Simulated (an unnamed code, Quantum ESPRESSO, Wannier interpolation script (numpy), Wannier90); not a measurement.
## Turning the moments of free-standing triangular Fe monolayer, spacing 2.394 A

The moments of free-standing triangular Fe monolayer, spacing 2.394 A are set along different axes. Does the Hall vector follow them, and does its size change?

Main program and level: unnamed code; PBE, plane waves, spinors with spin–orbit coupling; Wannier interpolation.

### Step 1. Starting point

The cell holds 1 atom: 1 Fe. Its edges and angles: a = 2.394 Å, b = 2.394 Å, c = 14.000 Å, α = 90.0°, β = 90.0°, γ = 120.0°. model lattice. Vacuum lies along c.

Coordinates:

```cif
data_structure
_symmetry_space_group_name_H-M 'P 1'
_symmetry_Int_Tables_number 1
_cell_length_a 2.3940
_cell_length_b 2.3940
_cell_length_c 14.0000
_cell_angle_alpha 90.000
_cell_angle_beta 90.000
_cell_angle_gamma 120.000
_cell_volume 69.49
loop_
_atom_site_label
_atom_site_type_symbol
_atom_site_fract_x
_atom_site_fract_y
_atom_site_fract_z
_atom_site_occupancy
Fe1 Fe 0.00000 0.00000 0.50000 1
```

 

### Step 2. SCF on spinors, the unnamed code

Anomalous and spin Hall currents need spin–orbit coupling here, so the states are spinors from the start. The run fixes the density and the energy scale for the windows of the Wannier step. With the coupling on, the direction of the moments lowers the symmetry and decides which components may be finite. A path through the zone is solved too, as a test for the model.

Starting order: parallel moments, majority spin along (0.00, 0.00, 1.00).

Input file input.yaml:

```yaml
crystal:
  lattice:
    - [2.394, 0.0, 0.0]
    - [-1.197, 2.073265, 0.0]
    - [0.0, 0.0, 14.0]
  atoms:
    - { symbol: Fe, position: [0.0, 0.0, 0.5], spin: 2.8, spin_axis: [0.0, 0.0, 1.0] }
kpoints:
  mp_grid: { grid: [10, 10, 1] }
  band_path:
    path:
      - [0.0, 0.0, 0.0]
      - [0.4999999834, 2.21e-08, 0.0]
      - [0.3333333223, 0.3333333665, 0.0]
      - [0.0, 0.0, 0.0]
    npoints: 15
scf:
  occupations: { method: fermi_dirac, width: 0.05 }
  n_extra_bands: 12
  max_iter: 120
hamiltonian:
  xc: pbe
  pseudopotentials: { kind: nc_fr }
magnetization:
  noncollinear: true
  spin_orbit: true
basis:
  ecutwfc: 980.0
output:
  write_bands: true
  eigenvalues: true
checkpoint:
  write: ck
```

Run with:

```sh
dft run input.yaml --threads 2 --pin off --max-ram 6144MiB --backend cpu --events-out ev --progress --plain --runs-dir out
```

Numbers of over 12 decimals in the logs are rounded to 6 here.

Log:

```text
Warning: basis.ecutwfc = 980 eV is below the records' recommended 1224.512381 eV, and the density's cutoff is lower with it unless basis.ecutrho_ratio is high enough to keep the records' density cutoff: compare with a run at a higher cutoff
scf.n_extra_bands = 12 over 16 filled bands (N_el = 16.0): the run solves 28 bands
Engine: dft, aarch64-unknown-linux-gnu
Pseudopotentials: kind: nc_fr
[...]
k-point 0: bands = [... 12 lower, -2.9879, -1.8342, -1.7568, -1.3322, -0.8905, -0.7284, -0.6265, -0.6172, ... 8 higher]
  k-point 1: bands = [... 12 lower, -2.8391, -2.4368, -1.8354, -1.1673, -0.8788, -0.8137, -0.4446, -0.0458, ... 8 higher]
  k-point 2: bands = [... 12 lower, -3.2300, -2.2859, -1.9448, -1.3236, -1.2492, -0.6482, 0.1774, 1.0306, ... 8 higher]
  k-point 13: bands = [... 12 lower, -2.6411, -1.9584, -1.3835, -1.3650, -0.6430, 0.8237, 5.2136, 6.2807, ... 8 higher]
[key lines of the parts left out:]
SCF converged after 14 iterations
Magnetization: |M| = 2.6118 μB,  M = (-0.0000, +0.0000, +2.6118) μB
Free energy (F): -3408.532828 eV
Fermi energy:    -0.894539 eV
```

It took 34 s on 2 threads of Arm Neoverse V1, shared host; peak memory 0.6 GiB; 67 s of CPU time.

Numbers from this step:

- Fermi energy: -0.8945 eV
- magnetization: 2.612 μB

The run ends ferromagnetic, in the typed pattern.

The cutoff lies under the one recommended for these potentials, to save time; total energies need not be converged at it.

### Step 3. The Wannier set

Hall sums need up to millions of k-points, far too many to solve directly. Wannier functions carry the Hamiltonian from a coarse mesh to any point. States in the frozen window are kept exactly on the mesh, and the wide outer window gives the s and p orbitals states to project on.

Trial orbitals: Fe 4s, Fe 4p and Fe 3d (18 spinor functions). The windows are counted from the Fermi energy of the run before: outer to 38.0 eV above it, frozen to 3.0 eV.

input.yaml, the sections that differ from step 2:

```yaml
kpoints:
  mp_grid: { grid: [10, 10, 1] }
checkpoint:
  read: ck
  post_process_only: true
output:
  wannier:
    kmesh: [7, 7, 1]
    projections:
      - { species: Fe, l: s, shell: 4 }
      - { species: Fe, l: p, shell: 4 }
      - { species: Fe, l: d, shell: 3 }
    seedname: w
    disentanglement: { window: [-7.21, 37.11], frozen_window: [-7.21, 2.11] }
# crystal, scf, hamiltonian, magnetization, basis: as in step 2
```

Log:

```text
[...]
Fe: the file doesn't list 4p, so it is added from the neutral free atom
[...]
Crystal: 1 atoms, lattice volume = 69.488 Å³
Basis set: ecut = 980 eV, 4775 PW (Γ)
Bands: 28, of which v1, the nominal top of the filled ones, is band 16 counted from 1 (15 counted from 0)
Symmetry: 12 space group operations + 12 with time reversal
[...]
k-points: 14 of 100 (time reversal used)
[...]
--- Band table (eV; the first three rows and the last of 14) ---
  k-point 0: bands = [... 12 lower, -2.9879, -1.8342, -1.7568, -1.3322, -0.8905, -0.7284, -0.6265, -0.6172, ... 8 higher]
  k-point 1: bands = [... 12 lower, -2.8391, -2.4368, -1.8354, -1.1673, -0.8788, -0.8137, -0.4446, -0.0458, ... 8 higher]
  k-point 2: bands = [... 12 lower, -3.2300, -2.2859, -1.9448, -1.3236, -1.2492, -0.6482, 0.1774, 1.0306, ... 8 higher]
  k-point 13: bands = [... 12 lower, -2.6411, -1.9584, -1.3835, -1.3650, -0.6430, 0.8237, 5.2136, 6.2807, ... 8 higher]
[key lines of the parts left out:]
Magnetization: |M| = 2.6118 μB,  M = (+0.0000, +0.0000, +2.6118) μB
Free energy (F): -3408.532828 eV
Fermi energy:    -0.894539 eV
```

It took 2.1 min on 2 threads; peak memory 1.2 GiB.

The run wrote the overlaps, projections and energies for the next step.

### Step 4. Sums over the zone

Now the model is summed over the zone. Several meshes show the convergence; the finer ones use the symmetry of the state to skip equivalent points.

A script picks the subspace from the projections, lowers the spread by a short descent, and takes spin and orbital operators from the orthonormalised projections. Pairs of states closer than 0.02 eV are damped in the spin and orbital sums (the key broadening serves the optics alone). Meshes are rounded to multiples of the Wannier mesh, and the results are averaged over the point group, which imposes its zeros and equalities. The tops of the windows are set anew from the energies on the Wannier mesh. The cell holds 14.0 Å along the normal, vacuum included. Logs give S/cm of that cell; tables and results give the sheet's conductance, and components with a current or field along the normal have no meaning. The axis is that of the majority spin, which the programs print as a positive magnetization.

Input file berry.in:

```
seed = w
model = projections
fermi_energy = -0.89454
temperature = 300
threads = 2
electrons = 8
moments = -0.000 0.000 2.530
meshes = 77 77 1  168 168 1  252 252 1
reduce_mesh = true
outer_window = -7.21 35.85
frozen_window = -7.21 2.11
subspace_iterations = 15
spread_steps = 150
start = atomic
broadening = 0.1
plane = -0.5 -0.5 -0.0  1 0 0  0 1 0
plane_points = 61
node_window = 0.2
node_mesh = 14
tight_binding_limit = true
bands_file = bands.tsv
path = 0 0 0  0.49999998 2.21e-08 0  0.33333332 0.33333337 0  0 0 0
check_window = 1.5
```

Run with:

```sh
python berry.py berry.in
```

Log:

```text
Wannier interpolation of Berry-phase quantities

 bands 94, functions 18, k-points 49 (7 7 1), neighbours 8
 states in the outer window: 60 to 85; frozen: 10 to 14
 subspace: Omega_I = 13.0441 A^2 after 15 iterations; least singular value of the projections 1.29e-11; spread descent 150 steps; share on the trial orbitals 0.9508
 total spread 21.1695 A^2
   n      centre (A)                     spread (A^2)
   1    0.0000    0.0000    7.0000     1.6952
   2    0.4825   -0.5885    7.0000     1.9003
   3    0.0000    0.0000    7.0000     2.1340
   4    0.0000    0.0000    7.0000     2.2749
   5    0.0000    0.0000    7.0000     2.1164
   6   -0.8407    0.0027    7.0000     1.8585
[...]
sums are averaged over 24 operations of the point group (12 with time reversal)
 Fermi level of the model for 8 electrons at 300 K: -0.8649 eV (+30 meV from the typed one)

 bands on the path within 1.5 eV of the Fermi level: miss against the run's own, r.m.s. 43.8 meV, largest 217 meV (455 levels)
 model ready after 5 s

 anomalous Hall conductivity at the Fermi level (S/cm)
   mesh            T = 0: yz          zx          xy    |  T: yz          zx          xy       seconds   points summed
   77   77    1          0.0         0.0      -208.3  |         0.0         0.0      -222.3       2.0      5929
  168  168    1          0.0         0.0      -156.6  |         0.0         0.0      -205.8       1.0      2989
  252  252    1          0.0         0.0      -169.7  |         0.0         0.0      -204.0       1.9      6223
 mesh 77 77 1: spin Hall z:xy x:yz y:zx      -7.7      -4.4       0.9; orbital     331.0    -267.1      20.1; Nernst   0.000   0.000  -0.233
 mesh 168 168 1: spin Hall z:xy x:yz y:zx       1.1      -4.5       1.9; orbital     395.3    -269.8      17.5; Nernst   0.000   0.000  -0.422
 mesh 252 252 1: spin Hall z:xy x:yz y:zx       0.8      -4.5       1.8; orbital     395.6    -269.5      17.3; Nernst   0.000   0.000  -0.440
 without the off-diagonal position elements, mesh 168 168 1, at T:         0.0         0.0      -210.0
 largest part removed by the averaging on the shifted mesh 77 77 1 (noise of model and mesh): ahc 0, shc 1, ohc 46

 at the Fermi level, T = 300 K: states below 8.000, density of states 1.431 /eV a cell
 anomalous Nernst conductivity yz zx xy (A/(m K)):     0.000     0.000    -0.440
 plasma energies xx yy zz (eV):    4.496    4.496    0.000
 spin moment of the model (muB):    0.000    0.000    2.677
 orbital moment about the atoms (muB):   0.0000   0.0000   0.0653
 spin Hall conductivity ((hbar/e) S/cm); rows current, columns field
   x         0.0        0.0        0.0
             0.0        0.0       -4.5
             0.0       -1.8        0.0
   y         0.0        0.0        4.5
             0.0        0.0        0.0
             1.8        0.0        0.0
   z         0.0        0.8        0.0
            -0.8        0.0        0.0
             0.0        0.0        0.0
 orbital (atom-centred) Hall conductivity ((hbar/e) S/cm); rows current, columns field
   x         0.0        0.0        0.0
             0.0        0.0     -269.5
             0.0      -17.3        0.0
   y         0.0        0.0      269.5
             0.0        0.0        0.0
            17.3        0.0        0.0
   z         0.0      395.6        0.0
          -395.6        0.0        0.0
             0.0        0.0        0.0
[...]
curvature map on 61 x 61 points: largest |Omega| x y z (A^2)        0.0        0.0      150.3

 touching points of neighbouring bands within 0.2 eV: 5 found (0 s; the search isn't exhaustive)
    k (fractional)              lower band  E-EF (eV)  Chern number
  -0.1302   0.0953   0.0000        9       0.025 line or unresolved
   0.3582  -0.0633   0.0000        8       0.002 line or unresolved
   0.0335  -0.0714   0.0000       10       0.200 line or unresolved
   0.0550   0.1077   0.0000        9      -0.115 line or unresolved
   0.0111  -0.1422   0.0000        9      -0.085 line or unresolved

 done after 12 s
```

Elapsed: 13 s, on 2 threads; peak memory 0.31 GiB.

Counting electrons on the dense mesh moves the Fermi energy by +30 meV from the typed one; the mesh and smearing of the self-consistent run and the miss of the model all enter. All sums of the script use the moved value.

The model follows the run's bands within 1.5 eV of the Fermi energy to 44 meV r.m.s. and 217 meV at worst, inside the 50 and 400 meV that were set as limits.

On the meshes from coarse to fine the Hall conductance at 300 K reads -0.803, -0.744 and -0.737 e²/h. The last step changes it by under 1 %, so at the Fermi energy the sum has settled for this model.

On the meshes from coarse to fine the spin Hall component z:xy at 300 K reads -0.028, 0.004 and 0.003 (hbar/e) e²/h. The value is small, and the last step changes it by about 0.001.

T = 300 K, mesh [252, 252, 1]. The anomalous Hall conductivity, xy by shift of the Fermi energy, zero at the neutral filling:

shift of the Fermi energy (eV), anomalous Hall conductivity, xy (e²/h) and a bar from the least value:
```
    -1.50      -0.33 ######################
    -1.40      -0.95 #############
    -1.35      -1.65 ##
    -1.25      -1.81 
    -1.20      -1.34 #######
    -1.10      -0.89 ##############
    -1.00      -0.88 ##############
    -0.95      -0.99 ############
    -0.85      -0.03 ###########################
    -0.75       0.09 #############################
    -0.70       0.07 ############################
    -0.60      -0.03 ###########################
    -0.55      -0.14 #########################
    -0.45      -0.61 ##################
    -0.35      -1.19 #########
    -0.30      -1.56 ####
    -0.20      -1.74 #
    -0.10      -1.34 #######
    -0.05      -0.95 #############
     0.00      -0.74 ################
     0.05      -0.74 ################
     0.10      -0.58 ###################
     0.20      -0.03 ###########################
     0.30       0.17 ##############################
     0.35       0.13 #############################
     0.45      -0.17 #########################
     0.55      -0.34 ######################
     0.60      -0.31 #######################
     0.70      -0.21 ########################
     0.75      -0.17 #########################
     0.85      -0.13 #########################
     0.95      -0.11 ##########################
     1.00      -0.10 ##########################
     1.10      -0.12 ##########################
     1.20      -0.30 #######################
     1.25      -0.49 ####################
     1.35      -0.68 #################
     1.40      -1.04 ############
     1.50      -1.24 #########
```

T = 300 K, mesh [252, 252, 1]. Spin Hall conductivity, z:xy against shift of the Fermi energy, zero at the neutral filling:

shift of the Fermi energy (eV), spin Hall conductivity, z:xy ((hbar/e) e²/h) and a bar from the least value:
```
    -1.50     -0.063 #################
    -1.40     -0.344 ##########
    -1.30     -0.805 
    -1.20     -0.404 #########
    -1.10     -0.040 #################
    -1.00      0.291 #########################
    -0.90      0.242 ########################
    -0.80      0.366 ##########################
    -0.65      0.527 ##############################
    -0.55      0.328 ##########################
    -0.45      0.193 ######################
    -0.35      0.381 ###########################
    -0.25      0.434 ############################
    -0.15     -0.133 ###############
    -0.05     -0.073 ################
     0.00      0.003 ##################
     0.05      0.063 ####################
     0.15      0.094 ####################
     0.25      0.245 ########################
     0.35      0.300 #########################
     0.45      0.080 ####################
     0.55     -0.044 #################
     0.65     -0.027 ##################
     0.80      0.008 ##################
     0.90      0.014 ##################
     1.00      0.013 ##################
     1.10      0.006 ##################
     1.20     -0.017 ##################
     1.30     -0.094 ################
     1.40     -0.417 #########
     1.50     -0.564 #####
```

### Step 5. SCF on spinors, the unnamed code

The moments are set along another axis, and the chain is run anew.

Starting order: parallel moments, majority spin along (1.00, 0.00, 0.00).

input.yaml, the sections that differ from step 3:

```yaml
crystal:
  lattice:
    - [2.394, 0.0, 0.0]
    - [-1.197, 2.073265, 0.0]
    - [0.0, 0.0, 14.0]
  atoms:
    - { symbol: Fe, position: [0.0, 0.0, 0.5], spin: 2.8, spin_axis: [1.0, 0.0, 0.0] }
kpoints:
  mp_grid: { grid: [10, 10, 1] }
  band_path:
    path:
      - [0.0, 0.0, 0.0]
      - [0.4999999834, 2.21e-08, 0.0]
      - [0.3333333223, 0.3333333665, 0.0]
      - [0.0, 0.0, 0.0]
    npoints: 15
output:
  write_bands: true
  eigenvalues: true
checkpoint:
  write: ck
# scf, hamiltonian, magnetization, basis: as in step 3
```

Run with:

```sh
dft run input.yaml --threads 2 --pin off --max-ram 6144MiB --backend cpu --events-out ev --progress --plain --runs-dir out
```

Log:

```text
[...]
Crystal: 1 atoms, lattice volume = 69.488 Å³
Basis set: ecut = 980 eV, 4775 PW (Γ)
Bands: 28, of which v1, the nominal top of the filled ones, is band 16 counted from 1 (15 counted from 0)
Symmetry: 4 space group operations + 4 with time reversal
[...]
k-points: 31 of 100
Projection manifold: j_resolved (fully-relativistic pseudo-atomic orbitals)
[...]
k-point 0: bands = [... 12 lower, -3.0577, -1.7984, -1.7900, -1.3388, -0.8906, -0.6710, -0.6710, -0.6283, ... 8 higher]
  k-point 1: bands = [... 12 lower, -2.8588, -2.4336, -1.8395, -1.1695, -0.8719, -0.8105, -0.4502, -0.0476, ... 8 higher]
  k-point 2: bands = [... 12 lower, -3.2221, -2.3024, -1.9462, -1.3185, -1.2493, -0.6471, 0.1765, 1.0315, ... 8 higher]
  k-point 30: bands = [... 12 lower, -2.5412, -2.4070, -1.7215, -1.1677, 0.0152, 0.6539, 2.3282, 3.7983, ... 8 higher]
[key lines of the parts left out:]
SCF converged after 14 iterations
Magnetization: |M| = 2.6167 μB,  M = (+2.6167, +0.0000, -0.0000) μB
Free energy (F): -3408.531911 eV
Fermi energy:    -0.894570 eV
```

Wall time 53 s (2 threads); peak memory 0.7 GiB.

Numbers from this step:

```
Fermi energy  : -0.8946 eV
magnetization : 2.617 μB
```

The run ends ferromagnetic, in the typed pattern.

(Part 1 of 2 ends here.)

[Logs and program files are shortened in this print: banners, set-up blocks, solver, clock and traceback lines can be left out without a mark of their own.]

[Logs are printed without paths, hosts, clocks, repeated set-up lines and the standing remarks that a program may print on its own settings, such as how far it seeks lower states.]

[Hosts, paths, dates, database ids (printed as entryN), source tags and the programs' standing remarks are cut or masked in the printed files.]

[Where a cell is said to come from a database of computed structures, the database is the Materials Project.]

[Lattice constants of own cells that a recipe calls measured were typed without a cited source.]

[This study's Quantum ESPRESSO runs used version 7.5.]
